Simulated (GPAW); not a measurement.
# Work function of 1T-SbSeBr monolayer at several levels

Aim: the work function of both faces of 1T-SbSeBr monolayer, and its spread over functionals and bases. Where a layer proves gapped, the work function hangs on where the smearing puts the Fermi level, and the band edges take its place.

Calculated with GPAW 26.7.0; GPAW, PAW setups; layer in a repeated cell with vacuum, relaxation of atoms and in-plane cell, in the first sound run; inputs show where later runs differ.

Report form: the programs' logs are mostly left out.

**1. Starting point**

The cell holds 3 atoms: 1 Br, 1 Sb and 1 Se. Cell: a = 4.120 Å, b = 4.120 Å, c = 18.907 Å, α = 90.0°, β = 90.0°, γ = 120.0°. Vacuum lies along c.

**2. Relaxation**

The atoms are relaxed first, since the surface dipole, and with it the work function, follows the positions of the outer layers.

Input file run.py:

```python
import json
import numpy as np
from ase import Atoms
from ase.filters import FrechetCellFilter
from ase.optimize import BFGS
from gpaw import GPAW, PW

slab = Atoms(
    ['Br', 'Sb', 'Se'],
    positions=[
        [2.06000, 1.18934, 8.00000],
        [0.00000, 0.00000, 9.51336],
        [-0.00000, 2.37868, 10.90690]],
    cell=[[4.12, 0.0, 0.0], [-2.06, 3.56802, 0.0], [0.0, 0.0, 18.9069]],
    pbc=[True, True, True])

slab.calc = GPAW(mode=PW(600), xc='PBE', kpts={'size': (9, 9, 1), 'gamma': True},
                 occupations={'name': 'fermi-dirac', 'width': 0.05}, nbands='160%',
                 convergence={'density': 1e-05}, maxiter=200,
                 symmetry={'tolerance': 1e-3}, txt='slab.txt')
result = {}
# The in-plane cell is free; stress needs a cell that repeats along all three vectors
path = []
opt = BFGS(FrechetCellFilter(slab, mask=[1, 1, 0, 0, 0, 1]), maxstep=0.2)
opt.attach(lambda: path.append((slab.get_potential_energy(), slab.positions.tolist(), slab.get_forces().tolist())))
result['relaxed'] = bool(opt.run(fmax=0.02, steps=45))
result['path'] = path
result['cell'] = slab.cell.tolist()
print('in-plane lattice', slab.cell.cellpar().round(4)[[0, 1, 5]])
energy = slab.get_potential_energy()
fermi = slab.calc.get_fermi_level()
v = slab.calc.get_electrostatic_potential().mean((0, 1)) - fermi
n = slab.calc.get_pseudo_density().mean((0, 1))
L = slab.cell[2, 2]
z = np.arange(len(v)) * L / len(v)
low, high = slab.positions[:, 2].min(), slab.positions[:, 2].max()
below, above = np.interp([low - 5.8, high + 5.8], z, v)
slopes = [np.interp(x, z, np.gradient(v, z)) for x in (low - 5.8, high + 5.8)]
eps = np.array([[slab.calc.get_eigenvalues(k, s) for k in range(len(slab.calc.get_ibz_k_points()))]
                for s in range(slab.calc.get_number_of_spins())]) - fermi
top, bottom = eps[eps < 0].max(), eps[eps > 0].min()
dipole = slab.get_dipole_moment()[2]
print(f'energy {energy:.4f} eV, Fermi level {fermi:.4f} eV, dipole {dipole:.5f} e A')
print(f'potential 5.8 A off the faces, from the Fermi level: lower {below:.4f} eV, upper {above:.4f} eV')
print(f'slope of the potential there: lower {slopes[0]:.5f}, upper {slopes[1]:.5f} eV/A')
print(f'nearest levels on the mesh: {top:.4f} and {bottom:.4f} eV')
print('magnetic moment', round(slab.get_magnetic_moment(), 3))
result.update(energy=energy, fermi=fermi, dipole=dipole, below=below, above=above, slopes=slopes, edges=[top, bottom],
              z=z.tolist(), v=v.tolist(), n=n.tolist(), positions=slab.positions.tolist(),
              forces=slab.get_forces(apply_constraint=False).tolist(), moments=slab.get_magnetic_moments().tolist())
json.dump(result, open('result.json', 'w'))
```

The run is started by

```
$ OMP_NUM_THREADS=1 OPENBLAS_NUM_THREADS=1 python run.py
```

The job ended after 10 min (1 thread of Arm Neoverse V1, shared host; peak memory 0.41 GiB).

This step gave:

- dipole along the normal: 0.05394 e·Å
- levels nearest the Fermi level on the mesh: -0.6421, 0.5427 eV from the Fermi level

The electrostatic potential energy of an electron (without an applied field's), less the Fermi level, planar mean by z:

| z (Å) | electrostatic potential energy of an electron (without an applied field's), less the Fermi level, planar mean (eV) |
| --- | --- |
| 0.0 | 5.35 |
| 0.5 | 5.37 |
| 1.0 | 5.38 |
| 1.5 | 5.40 |
| 2.0 | 5.42 |
| 2.5 | 5.44 |
| 3.0 | 5.46 |
| 3.5 | 5.47 |
| 4.0 | 5.49 |
| 4.5 | 5.51 |
| 5.0 | 5.52 |
| 5.5 | 5.51 |
| 6.0 | 5.39 |
| 6.5 | 4.73 |
| 7.0 | 1.55 |
| 7.5 | -7.44 |
| 8.0 | -6.55 |
| 8.5 | -0.679 |
| 9.0 | -4.67 |
| 9.5 | -13.9 |
| 10.0 | -9.18 |
| 10.5 | -4.80 |
| 11.0 | -11.9 |
| 11.5 | -5.39 |
| 12.0 | 2.40 |
| 12.5 | 4.50 |
| 13.0 | 5.00 |
| 13.5 | 5.12 |
| 14.0 | 5.16 |
| 14.5 | 5.19 |
| 15.0 | 5.21 |
| 15.5 | 5.23 |
| 16.0 | 5.24 |
| 16.5 | 5.26 |
| 17.0 | 5.28 |
| 17.5 | 5.30 |
| 18.0 | 5.32 |
| 18.5 | 5.33 |

Pseudo valence density, planar mean against z:

z (Å), pseudo valence density, planar mean (e/Å³) and a bar from the least value:
```
     0.00       0.00 
     0.53       0.00 
     1.05       0.00 
     1.58       0.00 
     2.10       0.00 
     2.45       0.00 
     2.98       0.00 
     3.50       0.00 
     4.03       0.00 
     4.55       0.00 
     5.08       0.00 
     5.60       0.00 
     6.13       0.01 
     6.65       0.08 ##
     7.00       0.19 #####
     7.53       0.28 #######
     8.05       0.31 ########
     8.58       0.23 ######
     9.10       0.39 ###########
     9.63       1.10 ##############################
    10.15       0.39 ###########
    10.68       0.33 #########
    11.20       0.16 ####
    11.73       0.21 ######
    12.08       0.10 ###
    12.60       0.02 #
    13.13       0.00 
    13.65       0.00 
    14.18       0.00 
    14.71       0.00 
    15.23       0.00 
    15.76       0.00 
    16.28       0.00 
    16.63       0.00 
    17.16       0.00 
    17.68       0.00 
    18.21       0.00 
    18.73       0.00
```

The relaxation lowered the energy of the cell by 0.357 eV (energies extrapolated to zero smearing; the optimiser's log prints free energies). The largest force left on a free atom is 0.011 eV/Å.

**3. Plane waves, PBE**

The work function is the vacuum plateau of the electrostatic potential less the Fermi level; a dipole layer lets the two faces have plateaus of their own.

This step: GPAW, PAW setups; slab in vacuum (GPAW 26.7.0).

The cell differs from the one that the last finished run ended in (c 18.907 → 19.418 Å).

run.py: that of step 2 with these lines changed.

```diff
@@ -3,4 +3,2 @@
 from ase import Atoms
-from ase.filters import FrechetCellFilter
-from ase.optimize import BFGS
 from gpaw import GPAW, PW
@@ -10,21 +8,14 @@
     positions=[
-        [2.06000, 1.18934, 8.00000],
-        [0.00000, 0.00000, 9.51336],
-        [-0.00000, 2.37868, 10.90690]],
-    cell=[[4.12, 0.0, 0.0], [-2.06, 3.56802, 0.0], [0.0, 0.0, 18.9069]],
-    pbc=[True, True, True])
+        [2.03688, 1.17599, 8.00000],
+        [0.00000, 0.00000, 9.88844],
+        [-0.00000, 2.35198, 11.41798]],
+    cell=[[4.07376, 0.0, 0.0], [-2.03688, 3.52797, 0.0], [0.0, 0.0, 19.418]],
+    pbc=[True, True, False])
 
-slab.calc = GPAW(mode=PW(600), xc='PBE', kpts={'size': (9, 9, 1), 'gamma': True},
+slab.calc = GPAW(mode=PW(400), xc='PBE', kpts={'size': (9, 9, 1), 'gamma': True},
                  occupations={'name': 'fermi-dirac', 'width': 0.05}, nbands='160%',
                  convergence={'density': 1e-05}, maxiter=200,
+                 poissonsolver={'dipolelayer': 'xy'},
                  symmetry={'tolerance': 1e-3}, txt='slab.txt')
 result = {}
-# The in-plane cell is free; stress needs a cell that repeats along all three vectors
-path = []
-opt = BFGS(FrechetCellFilter(slab, mask=[1, 1, 0, 0, 0, 1]), maxstep=0.2)
-opt.attach(lambda: path.append((slab.get_potential_energy(), slab.positions.tolist(), slab.get_forces().tolist())))
-result['relaxed'] = bool(opt.run(fmax=0.02, steps=45))
-result['path'] = path
-result['cell'] = slab.cell.tolist()
-print('in-plane lattice', slab.cell.cellpar().round(4)[[0, 1, 5]])
 energy = slab.get_potential_energy()
```

The job ended after 26 s (1 thread; peak memory 0.22 GiB).

Numbers from this step:

```
dipole along the normal                    : 0.03882 e·Å
levels nearest the Fermi level on the mesh : -0.6436, 0.5443 eV from the Fermi level
upper work function                        : 5.107 eV
lower work function                        : 5.594 eV
upper ionisation energy                    : 5.751 eV
```

Electrostatic potential energy of an electron (without an applied field's), less the Fermi level, planar mean against z:

| z (Å) | electrostatic potential energy of an electron (without an applied field's), less the Fermi level, planar mean (eV) |
| --- | --- |
| 0.0 | 5.35 |
| 0.5 | 5.59 |
| 1.0 | 5.59 |
| 1.5 | 5.59 |
| 2.0 | 5.59 |
| 2.5 | 5.59 |
| 3.0 | 5.59 |
| 3.5 | 5.59 |
| 4.0 | 5.59 |
| 4.5 | 5.59 |
| 5.0 | 5.59 |
| 5.5 | 5.58 |
| 6.0 | 5.53 |
| 6.5 | 5.27 |
| 7.0 | 3.98 |
| 7.5 | -1.62 |
| 8.0 | -9.45 |
| 8.5 | -3.16 |
| 9.0 | -1.17 |
| 9.5 | -8.78 |
| 10.0 | -13.8 |
| 10.5 | -6.01 |
| 11.0 | -6.88 |
| 11.5 | -11.8 |
| 12.0 | -1.16 |
| 12.5 | 3.61 |
| 13.0 | 4.76 |
| 13.5 | 5.03 |
| 14.0 | 5.09 |
| 14.5 | 5.10 |
| 15.0 | 5.11 |
| 15.5 | 5.11 |
| 16.0 | 5.11 |
| 16.5 | 5.11 |
| 17.0 | 5.11 |
| 17.5 | 5.11 |
| 18.0 | 5.11 |
| 18.5 | 5.11 |
| 19.0 | 5.11 |

Table of pseudo valence density, planar mean by z:

z (Å), pseudo valence density, planar mean (e/Å³) and a bar from the least value:
```
     0.00       0.00 
     0.43       0.00 
     1.08       0.00 
     1.51       0.00 
     2.16       0.00 
     2.59       0.00 
     3.02       0.00 
     3.67       0.00 
     4.10       0.00 
     4.75       0.00 
     5.18       0.00 
     5.61       0.00 
     6.26       0.01 
     6.69       0.03 #
     7.34       0.20 ######
     7.77       0.28 ########
     8.20       0.29 ########
     8.85       0.23 ######
     9.28       0.29 ########
     9.92       1.10 ##############################
    10.36       0.46 #############
    11.00       0.33 #########
    11.44       0.15 ####
    11.87       0.26 #######
    12.51       0.07 ##
    12.95       0.02 #
    13.59       0.00 
    14.02       0.00 
    14.46       0.00 
    15.10       0.00 
    15.53       0.00 
    16.18       0.00 
    16.61       0.00 
    17.04       0.00 
    17.69       0.00 
    18.12       0.00 
    18.77       0.00 
    19.20       0.00
```

The layer is gapped, so the Fermi level lies somewhere inside the gap, set by smearing and numerics, and these work functions are no property of the material; the band edges below the vacuum level are. The potential is flat to 5.8e-5 eV/Å where it is read, so the vacuum is wide enough.

**4. OptPBE vdW: xc = "optPBE-vdW"**

The same geometry under optPBE-vdW, to see how far the functional moves the levels against the vacuum (the van der Waals functionals take revPBE setups).

run.py: that of step 3 with these lines changed.

```diff
@@ -14,3 +14,3 @@
 
-slab.calc = GPAW(mode=PW(400), xc='PBE', kpts={'size': (9, 9, 1), 'gamma': True},
+slab.calc = GPAW(mode=PW(400), xc='optPBE-vdW', kpts={'size': (9, 9, 1), 'gamma': True},
                  occupations={'name': 'fermi-dirac', 'width': 0.05}, nbands='160%',
```

It took 37 s on 1 thread; peak memory 0.4 GiB.

This step gave:

* dipole along the normal: 0.03902 e·Å
* levels nearest the Fermi level on the mesh: -0.6680, 0.5689 eV from the Fermi level
* upper work function: 5.301 eV
* lower work function: 5.791 eV
* upper ionisation energy: 5.969 eV

Table of electrostatic potential energy of an electron (without an applied field's), less the Fermi level, planar mean by z:

| z (Å) | electrostatic potential energy of an electron (without an applied field's), less the Fermi level, planar mean (eV) |
| --- | --- |
| 0.0 | 5.55 |
| 0.5 | 5.79 |
| 1.0 | 5.79 |
| 1.5 | 5.79 |
| 2.0 | 5.79 |
| 2.5 | 5.79 |
| 3.0 | 5.79 |
| 3.5 | 5.79 |
| 4.0 | 5.79 |
| 4.5 | 5.79 |
| 5.0 | 5.79 |
| 5.5 | 5.77 |
| 6.0 | 5.71 |
| 6.5 | 5.43 |
| 7.0 | 4.11 |
| 7.5 | -1.54 |
| 8.0 | -9.41 |
| 8.5 | -3.16 |
| 9.0 | -1.20 |
| 9.5 | -8.84 |
| 10.0 | -13.9 |
| 10.5 | -6.05 |
| 11.0 | -6.88 |
| 11.5 | -11.8 |
| 12.0 | -1.09 |
| 12.5 | 3.72 |
| 13.0 | 4.92 |
| 13.5 | 5.21 |
| 14.0 | 5.28 |
| 14.5 | 5.30 |
| 15.0 | 5.30 |
| 15.5 | 5.30 |
| 16.0 | 5.30 |
| 16.5 | 5.30 |
| 17.0 | 5.30 |
| 17.5 | 5.30 |
| 18.0 | 5.30 |
| 18.5 | 5.30 |
| 19.0 | 5.31 |

The pseudo valence density, planar mean by z:

| z (Å) | pseudo valence density, planar mean (e/Å³) |
| --- | --- |
| 0.00 | 0 |
| 0.43 | 0 |
| 1.08 | 1.2e-6 |
| 1.51 | 1.2e-6 |
| 2.16 | 0 |
| 2.59 | 0 |
| 3.02 | 0 |
| 3.67 | 4.5e-6 |
| 4.10 | 1.4e-5 |
| 4.75 | 8.9e-5 |
| 5.18 | 3.3e-4 |
| 5.61 | 0.00120 |
| 6.26 | 0.00876 |
| 6.69 | 0.0340 |
| 7.34 | 0.202 |
| 7.77 | 0.280 |
| 8.20 | 0.290 |
| 8.85 | 0.230 |
| 9.28 | 0.290 |
| 9.92 | 1.10 |
| 10.36 | 0.463 |
| 11.00 | 0.328 |
| 11.44 | 0.154 |
| 11.87 | 0.257 |
| 12.51 | 0.0677 |
| 12.95 | 0.0198 |
| 13.59 | 0.00308 |
| 14.02 | 9.3e-4 |
| 14.46 | 2.9e-4 |
| 15.10 | 4.7e-5 |
| 15.53 | 1.3e-5 |
| 16.18 | 3.0e-6 |
| 16.61 | 1.5e-6 |
| 17.04 | 1.1e-6 |
| 17.69 | 0 |
| 18.12 | 0 |
| 18.77 | 0 |
| 19.20 | 0 |

Force by atom:

| atom | x (eV/Å) | y (eV/Å) | z (eV/Å) | size |
| --- | --- | --- | --- | --- |
| Br1 | 0.000 | 0.000 | -0.177 | 0.177 |
| Sb2 | 0.000 | 0.000 | -0.053 | 0.053 |
| Se3 | 0.000 | 0.000 | 0.232 | 0.232 |

The highest filled level lies 0.668 eV under the Fermi level, so the ionisation energy from the upper face is 5.301 + 0.668 = 5.969 eV, against 5.751 eV in the base run.

**5. Self-consistent run: xc = "revPBE"**

The same geometry under revPBE, to see how far the functional moves the levels against the vacuum.

run.py: that of step 4 with these lines changed.

```diff
@@ -14,3 +14,3 @@
 
-slab.calc = GPAW(mode=PW(400), xc='optPBE-vdW', kpts={'size': (9, 9, 1), 'gamma': True},
+slab.calc = GPAW(mode=PW(400), xc='revPBE', kpts={'size': (9, 9, 1), 'gamma': True},
                  occupations={'name': 'fermi-dirac', 'width': 0.05}, nbands='160%',
```

It took 26 s on 1 thread; peak memory 0.22 GiB.

This step gave:

| Property | Result |
| --- | --- |
| dipole along the normal | 0.03903 e·Å |
| levels nearest the Fermi level on the mesh | -0.6709, 0.5708 eV from the Fermi level |
| upper work function | 4.989 eV |
| lower work function | 5.479 eV |
| upper ionisation energy | 5.660 eV |

The highest filled level lies 0.671 eV under the Fermi level, so the ionisation energy from the upper face is 4.989 + 0.671 = 5.660 eV, against 5.751 eV in the base run.

**6. Self-consistent run: xc = "RPBE"**

The same geometry under RPBE, to see how far the functional moves the levels against the vacuum.

run.py: that of step 5 with these lines changed.

```diff
@@ -14,3 +14,3 @@
 
-slab.calc = GPAW(mode=PW(400), xc='revPBE', kpts={'size': (9, 9, 1), 'gamma': True},
+slab.calc = GPAW(mode=PW(400), xc='RPBE', kpts={'size': (9, 9, 1), 'gamma': True},
                  occupations={'name': 'fermi-dirac', 'width': 0.05}, nbands='160%',
```

It took 26 s on 1 thread; peak memory 0.22 GiB.

Numbers from this step:

| Quantity | Value |
| --- | --- |
| dipole along the normal | 0.03927 e·Å |
| levels nearest the Fermi level on the mesh | -0.6775, 0.5775 eV from the Fermi level |
| upper work function | 4.985 eV |
| lower work function | 5.477 eV |
| upper ionisation energy | 5.662 eV |

The highest filled level lies 0.678 eV under the Fermi level, so the ionisation energy from the upper face is 4.985 + 0.678 = 5.662 eV, against 5.751 eV in the base run.

**7. Self-consistent run: xc = "vdW-DF2"**

The same geometry under vdW-DF2, to see how far the functional moves the levels against the vacuum (the van der Waals functionals take revPBE setups).

run.py: that of step 6 with these lines changed.

```diff
@@ -14,3 +14,3 @@
 
-slab.calc = GPAW(mode=PW(400), xc='RPBE', kpts={'size': (9, 9, 1), 'gamma': True},
+slab.calc = GPAW(mode=PW(400), xc='vdW-DF2', kpts={'size': (9, 9, 1), 'gamma': True},
                  occupations={'name': 'fermi-dirac', 'width': 0.05}, nbands='160%',
```

It took 38 s on 1 thread; peak memory 0.4 GiB.

Numbers from this step:

```yaml
dipole_along_the_normal: 0.03993 e·Å
levels_nearest_the_fermi_level_on_the_mesh: -0.6625, 0.5640 eV from the Fermi level
upper_work_function: 5.462 eV
lower_work_function: 5.963 eV
upper_ionisation_energy: 6.125 eV
```

Electrostatic potential energy of an electron (without an applied field's), less the Fermi level, planar mean against z:

z (Å), electrostatic potential energy of an electron (without an applied field's), less the Fermi level, planar mean (eV) and a bar from the least value:
```
      0.0        5.7 ##############################
      0.5        6.0 ##############################
      1.0        6.0 ##############################
      1.5        6.0 ##############################
      2.0        6.0 ##############################
      2.5        6.0 ##############################
      3.0        6.0 ##############################
      3.5        6.0 ##############################
      4.0        6.0 ##############################
      4.5        6.0 ##############################
      5.0        6.0 ##############################
      5.5        5.9 ##############################
      6.0        5.9 ##############################
      6.5        5.6 #############################
      7.0        4.2 ###########################
      7.5       -1.5 ###################
      8.0       -9.4 #######
      8.5       -3.2 ################
      9.0       -1.3 ###################
      9.5       -9.0 ########
     10.0      -14.0 
     10.5       -6.1 ############
     11.0       -6.9 ###########
     11.5      -11.8 ###
     12.0       -1.1 ###################
     12.5        3.8 ###########################
     13.0        5.1 #############################
     13.5        5.4 #############################
     14.0        5.4 #############################
     14.5        5.5 #############################
     15.0        5.5 #############################
     15.5        5.5 #############################
     16.0        5.5 #############################
     16.5        5.5 #############################
     17.0        5.5 #############################
     17.5        5.5 #############################
     18.0        5.5 #############################
     18.5        5.5 #############################
     19.0        5.5 #############################
```

The highest filled level lies 0.662 eV under the Fermi level, so the ionisation energy from the upper face is 5.462 + 0.662 = 6.125 eV, against 5.751 eV in the base run.

(Part 1 of 2 ends here.)

[Logs are printed without paths, hosts, clocks, repeated set-up lines and the standing remarks that a program may print on its own settings, such as how far it seeks lower states.]

[Hosts, paths, dates, database ids (printed as entryN), source tags and the programs' standing remarks are cut or masked in the printed files.]
